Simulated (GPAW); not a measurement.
**O K-edge XANES of fluorite (ZrO2)₁₋ₓ(TiO2)ₓ at x = 0**

Aim: the O K edge in fluorite (ZrO2)₁₋ₓ(TiO2)ₓ at x = 0, one member of a composition series.

Program: GPAW 26.7.0. Level of theory: X-ray absorption from dipole matrix elements to empty bands, plane-wave PAW LDA. Results are calculated unless marked as measured.

Report form: the programs' logs are mostly left out.

## 1. Starting point

It takes space group Fm-3m (No. 225, cubic). Conventional cell: a = 5.090 Å, b = 5.090 Å, c = 5.090 Å, α = 90.00°, β = 90.00°, γ = 90.00°. Zr has 8 O at 2.20 Å nearest. O has 4 Zr at 2.20 Å nearest. 24-atom fluorite cell, 0 of 8 Zr sites taken by Ti at random, lattice constants typed for the ends and interpolated (Vegard). Farther neighbours and most contacts between anions are not listed.

As a file:

```xyz
24
Lattice="10.1800 0.0000 0.0000 0.0000 5.0900 0.0000 0.0000 0.0000 5.0900" Properties=species:S:1:pos:R:3 pbc="T T T"
Zr    0.0000    0.0000    0.0000
O     1.2725    1.2725    1.2725
O     3.8175    3.8175    3.8175
Zr    0.0000    2.5450    2.5450
O     1.2725    3.8175    3.8175
O     3.8175    1.2725    1.2725
Zr    2.5450    0.0000    2.5450
O     3.8175    1.2725    3.8175
O     1.2725    3.8175    1.2725
Zr    2.5450    2.5450    0.0000
O     3.8175    3.8175    1.2725
O     1.2725    1.2725    3.8175
Zr    5.0900    0.0000    0.0000
O     6.3625    1.2725    1.2725
O     8.9075    3.8175    3.8175
Zr    5.0900    2.5450    2.5450
O     6.3625    3.8175    3.8175
O     8.9075    1.2725    1.2725
Zr    7.6350    0.0000    2.5450
O     8.9075    1.2725    3.8175
O     6.3625    3.8175    1.2725
Zr    7.6350    2.5450    0.0000
O     8.9075    3.8175    1.2725
O     6.3625    1.2725    3.8175
```

## 2. Ground state of the crystal

A plain self-consistent run shows whether there is a gap, which decides the set-up of the core-hole run.

scf.py reads:

```python
import numpy as np
from ase import Atoms
from ase.parallel import parprint, paropen
from gpaw import GPAW, PW, FermiDirac, Mixer, MixerDif, setup_paths
from gpaw.test import gen
setup_paths.insert(0, '.')
gen('O', name='nch1s', xcname='LDA', corehole=(1, 0, 0), write_xml=True)
from gpaw.mpi import world
world.barrier()

atoms = Atoms('ZrO2ZrO2ZrO2ZrO2ZrO2ZrO2ZrO2ZrO2',
    cell=[[10.18, 0, 0],
     [0, 5.09, 0],
     [0, 0, 5.09]],
    scaled_positions=[[0, 0, 0],
     [0.125, 0.25, 0.25],
     [0.375, 0.75, 0.75],
     [0, 0.5, 0.5],
     [0.125, 0.75, 0.75],
     [0.375, 0.25, 0.25],
     [0.25, 0, 0.5],
     [0.375, 0.25, 0.75],
     [0.125, 0.75, 0.25],
     [0.25, 0.5, 0],
     [0.375, 0.75, 0.25],
     [0.125, 0.25, 0.75],
     [0.5, 0, 0],
     [0.625, 0.25, 0.25],
     [0.875, 0.75, 0.75],
     [0.5, 0.5, 0.5],
     [0.625, 0.75, 0.75],
     [0.875, 0.25, 0.25],
     [0.75, 0, 0.5],
     [0.875, 0.25, 0.75],
     [0.625, 0.75, 0.25],
     [0.75, 0.5, 0],
     [0.875, 0.75, 0.25],
     [0.625, 0.25, 0.75]],
    pbc=True)
atoms.calc = calc = GPAW(legacy_gpaw=True, mode=PW(500, force_complex_dtype=True), xc='LDA', setups={1: 'nch1s'},
    kpts={'size': (3, 5, 5), 'gamma': True}, occupations=FermiDirac(0.05),
    charge=0, mixer=Mixer(0.1, 5, 50), maxiter=150,
    convergence={'density': 0.0001, 'eigenstates': 1e-6}, txt='scf.txt')
energy = atoms.get_potential_energy() + calc.get_reference_energy()
ef = calc.get_fermi_level()
out = dict(energy=energy, fermi=ef, forces=atoms.get_forces().tolist())
parprint(f'all-electron energy {energy:.4f} eV, Fermi level {ef:.4f} eV')
ev = np.array([[calc.get_eigenvalues(k, s) for k in range(len(calc.get_ibz_k_points()))] for s in range(calc.get_number_of_spins())])
out['homo'], out['lumo'], out['counts'] = ev[ev < ef].max(), ev[ev > ef].min(), sorted(set((ev < ef).sum((0, 2)).tolist()))
out['filled'] = (ev[:, 0] < ef).sum(1).tolist()
import json
with paropen('out.json', 'w') as f:
    json.dump(out, f)
```

Command:

```bash
$ OMP_NUM_THREADS=1 mpirun -n 4 gpaw python scf.py
```

The job ended after 5.4 min (4 MPI ranks of Arm Neoverse V1, shared host; peak memory 0.49 GiB; 22 min of CPU time).

The mesh shows a gap of 3.25 eV. The excited electron is kept all the same, so that all members of the series, with or without a gap, are treated alike.

## 3. Cell without a hole, the energy reference

The photon energy needs a difference of total energies, so the cell and mesh of the coming hole run are first run without a hole.

scf.py: that of step 2 with these lines changed.

```diff
@@ -40,3 +40,3 @@
 atoms.calc = calc = GPAW(legacy_gpaw=True, mode=PW(500, force_complex_dtype=True), xc='LDA', setups={1: 'nch1s'},
-    kpts={'size': (3, 5, 5), 'gamma': True}, occupations=FermiDirac(0.05),
+    kpts={'size': (2, 4, 4), 'gamma': True}, occupations=FermiDirac(0.02),
     charge=0, mixer=Mixer(0.1, 5, 50), maxiter=150,
```

The job ended after 3.5 min (4 MPI ranks; peak memory 0.44 GiB).

Reference energy: -814978.753 eV with the cores included.

## 4. Spectrum with XCH, O atom 2

The holes are 5.1 Å apart. In GPAW the data set carries the hole's charge, so charge=0 means a charged cell and charge=-1 a neutral one. The excited electron is kept in the cell, where it fills the lowest empty states and screens the hole. After the field has converged, empty bands are computed with the density fixed and the dipole matrix elements are summed.

The absorber has 4 Zr at 2.20 Å (tetrahedral).

xas.py reads:

```python
import numpy as np
from ase import Atoms
from ase.parallel import parprint, paropen
from gpaw import GPAW, PW, FermiDirac, Mixer, MixerDif, setup_paths
from gpaw.test import gen
setup_paths.insert(0, '.')
gen('O', name='fch1s', xcname='LDA', corehole=(1, 0, 1), write_xml=True)
from gpaw.mpi import world
world.barrier()

atoms = Atoms('ZrO2ZrO2ZrO2ZrO2ZrO2ZrO2ZrO2ZrO2',
    cell=[[10.18, 0, 0],
     [0, 5.09, 0],
     [0, 0, 5.09]],
    scaled_positions=[[0, 0, 0],
     [0.125, 0.25, 0.25],
     [0.375, 0.75, 0.75],
     [0, 0.5, 0.5],
     [0.125, 0.75, 0.75],
     [0.375, 0.25, 0.25],
     [0.25, 0, 0.5],
     [0.375, 0.25, 0.75],
     [0.125, 0.75, 0.25],
     [0.25, 0.5, 0],
     [0.375, 0.75, 0.25],
     [0.125, 0.25, 0.75],
     [0.5, 0, 0],
     [0.625, 0.25, 0.25],
     [0.875, 0.75, 0.75],
     [0.5, 0.5, 0.5],
     [0.625, 0.75, 0.75],
     [0.875, 0.25, 0.25],
     [0.75, 0, 0.5],
     [0.875, 0.25, 0.75],
     [0.625, 0.75, 0.25],
     [0.75, 0.5, 0],
     [0.875, 0.75, 0.25],
     [0.625, 0.25, 0.75]],
    pbc=True)
atoms.calc = calc = GPAW(legacy_gpaw=True, mode=PW(500, force_complex_dtype=True), xc='LDA', setups={1: 'fch1s'},
    kpts={'size': (2, 4, 4), 'gamma': True}, occupations=FermiDirac(0.04),
    charge=-1, mixer=Mixer(0.1, 5, 50), maxiter=150,
    convergence={'density': 0.0001, 'eigenstates': 1e-6}, txt='scf.txt')
energy = atoms.get_potential_energy() + calc.get_reference_energy()
ef = calc.get_fermi_level()
out = dict(energy=energy, fermi=ef, forces=atoms.get_forces().tolist())
parprint(f'all-electron energy {energy:.4f} eV, Fermi level {ef:.4f} eV')
ev = np.array([[calc.get_eigenvalues(k, s) for k in range(len(calc.get_ibz_k_points()))] for s in range(calc.get_number_of_spins())])
out['homo'], out['lumo'], out['counts'] = ev[ev < ef].max(), ev[ev > ef].min(), sorted(set((ev < ef).sum((0, 2)).tolist()))
out['filled'] = (ev[:, 0] < ef).sum(1).tolist()

from ase.units import Ha
from gpaw.xas import dipole_matrix_elements
nb = int(calc.get_number_of_electrons() / 2) + 176
top, nb = nb, nb + 8 + nb // 12
nscf = calc.fixed_density(kpts={'size': (3, 5, 5), 'gamma': True}, nbands=nb,
    convergence={'bands': top, 'eigenstates': 5e-3}, maxiter=60, txt='nscf.txt')
cell = atoms.cell.array
ops = [cell.T @ U.T @ np.linalg.inv(cell.T) for U in nscf.wfs.kd.symmetry.op_scc]
filled = [96]  # bands filled in the ground state, by spin
E = np.arange(-6, 30, 0.1)
fwhm = np.interp(E, [4, 25], [0.9, 3.5])
Y, X, zero, highest = 0, 0, 1e9, 1e9
for spin in range(nscf.get_number_of_spins()):
    wfs = nscf.wfs
    mine = wfs.bd.get_slice()  # this rank's bands
    A = dipole_matrix_elements(wfs.setups[1])
    eps = np.zeros((wfs.kd.nibzkpts, nb))
    d = np.zeros((3, A.shape[1], wfs.kd.nibzkpts, nb), complex)
    for kpt in wfs.kpt_u:
        if kpt.s == spin and 1 in kpt.P_ani:
            eps[kpt.k, mine] = kpt.eps_n * Ha
            d[:, :, kpt.k, mine] = (kpt.weight * wfs.nspins / 2) ** 0.5 * np.inner(A, kpt.P_ani[1])
    world.sum(eps)
    world.sum(d)
    T = np.einsum('amkn,bmkn->abkn', d, d.conj()).real
    T = sum(np.einsum('ai,ijkn,bj->abkn', R, T, R) for R in ops) / len(ops)
    empty = np.ones_like(eps, bool) & (np.arange(nb) >= filled[spin])
    zero, highest = min(zero, eps[empty].min()), min(highest, eps[:, top - 1].min())
    lines = [(eps, T, empty)] if spin == 0 else lines + [(eps, T, empty)]
for eps, T, empty in lines:
    f = np.einsum('aakn->akn', T).reshape(3, -1)
    x = eps.ravel() - zero
    w = np.interp(x, E, fwhm) / 2.35482
    g = np.exp(-0.5 * ((E[:, None] - x) / w) ** 2) / (w * (2 * np.pi) ** 0.5)
    Y = Y + (f * empty.ravel()) @ g.T
    X = X + (f * ~empty.ravel()) @ g.T
out.update(E=E.round(2).tolist(), xas=Y.tolist(), xes=X.tolist(), zero=zero, valid=highest - zero, nk=len(eps), nb=nb)
for i in range(0, len(E), 10):
    parprint(f'{E[i]:7.2f}', *(f'{v:10.3e}' for v in Y[:, i]))
import json
with paropen('out.json', 'w') as f:
    json.dump(out, f)
```

Command:

```bash
$ OMP_NUM_THREADS=1 mpirun -n 4 gpaw python xas.py
```

It took 8.5 min on 4 MPI ranks; peak memory 0.8 GiB; 34 min of CPU time.

The O K spectrum, O atom 2, excited-electron core hole (neutral cell) (energy from the bottom of the conduction band, which holds the excited electron; intensity scaled to a mean of 1 over the first 20 eV):

| E (eV) | intensity |
| --- | --- |
| -2.0 | 0.00 |
| -1.0 | 0.00 |
| 0.0 | 0.79 |
| 1.0 | 1.07 |
| 2.0 | 0.11 |
| 3.0 | 1.75 |
| 4.0 | 3.20 |
| 5.0 | 1.06 |
| 6.0 | 0.76 |
| 7.0 | 0.58 |
| 8.0 | 0.37 |
| 9.0 | 0.39 |
| 10.0 | 1.13 |
| 11.0 | 1.47 |
| 12.0 | 1.33 |
| 13.0 | 1.20 |
| 14.0 | 0.94 |
| 15.0 | 0.85 |
| 16.0 | 0.85 |
| 17.0 | 0.72 |
| 18.0 | 0.58 |
| 19.0 | 0.62 |
| 20.0 | 0.83 |
| 21.0 | 1.06 |
| 22.0 | 1.15 |
| 23.0 | 1.00 |
| 24.0 | 0.74 |
| 25.0 | 0.54 |
| 26.0 | 0.47 |
| 27.0 | 0.47 |
| 28.0 | 0.48 |
| 29.0 | 0.52 |

Main maxima below 24 eV (height): 0.5 eV (1.78), 3.8 eV (3.28), 10.9 eV (1.47) and 21.9 eV (1.16). A K edge sees empty p states; the first features are O p mixed into the empty d states of the Zr neighbours, and the broad ones above probably into the cations' higher empty bands.

The total-energy difference is 535.55 eV. One term is added: -8.83 eV, since the hole is spin-paired here and a spin-polarised one costs that much less in the free atom (computed apart). The photon energy is then 526.72 eV. The functional leaves an error in such absolute values: in the free atom LDA prices this hole 4.1 eV below PBE (computed apart), and PBE is itself good to a few eV.

## 5. Summary of results

```json
{
 "absorber and edge": "O K, atom 2 of the ground-state input (counted from 1)",
 "surroundings": "4 Zr at 2.20 Å (tetrahedral)",
 "highest intensity below 16 eV": "3.8 eV above the zero, height 3.28",
 "photon energy of the zero, with the added terms": "526.7 eV (raw 535.6 eV; LDA puts this hole about 4 eV below PBE, itself good to a few eV)"
}
```

The O K edge of atom 2, with 4 Zr at 2.20 Å (tetrahedral), has its highest intensity of the first 16 eV at 3.8 eV above the zero, near 531 eV in photon energy (LDA puts this hole about 4 eV below PBE, itself good to a few eV), 3.3 times the mean level of the first 20 eV (Gaussian full width 0.9 eV up to 4 eV, rising linearly to 3.5 eV at 25 eV). The holes are only 5.1 Å apart, so the shape is probably not converged with cell size; no larger cell was run here. The mesh is coarse (0.25 Å⁻¹ between points), so small maxima may be mesh ripples. Lifetime broadening is put in by hand, and intensities beyond about 20 eV depend on it and on the partial waves.

[Logs are printed without paths, hosts, clocks, repeated set-up lines and the standing remarks that a program may print on its own settings, such as how far it seeks lower states.]

[Hosts, paths, dates, database ids (printed as entryN), source tags and the programs' standing remarks are cut or masked in the printed files.]

[Lists of maxima count a maximum above −3 eV only where it reaches 4 % of the highest in the window and stands out from its surroundings by 2 % of it (1.5 % where it reaches 55 %); shoulders and weaker maxima are passed over, and of the rest the first, up to two pre-edge ones and the few strongest are named.]
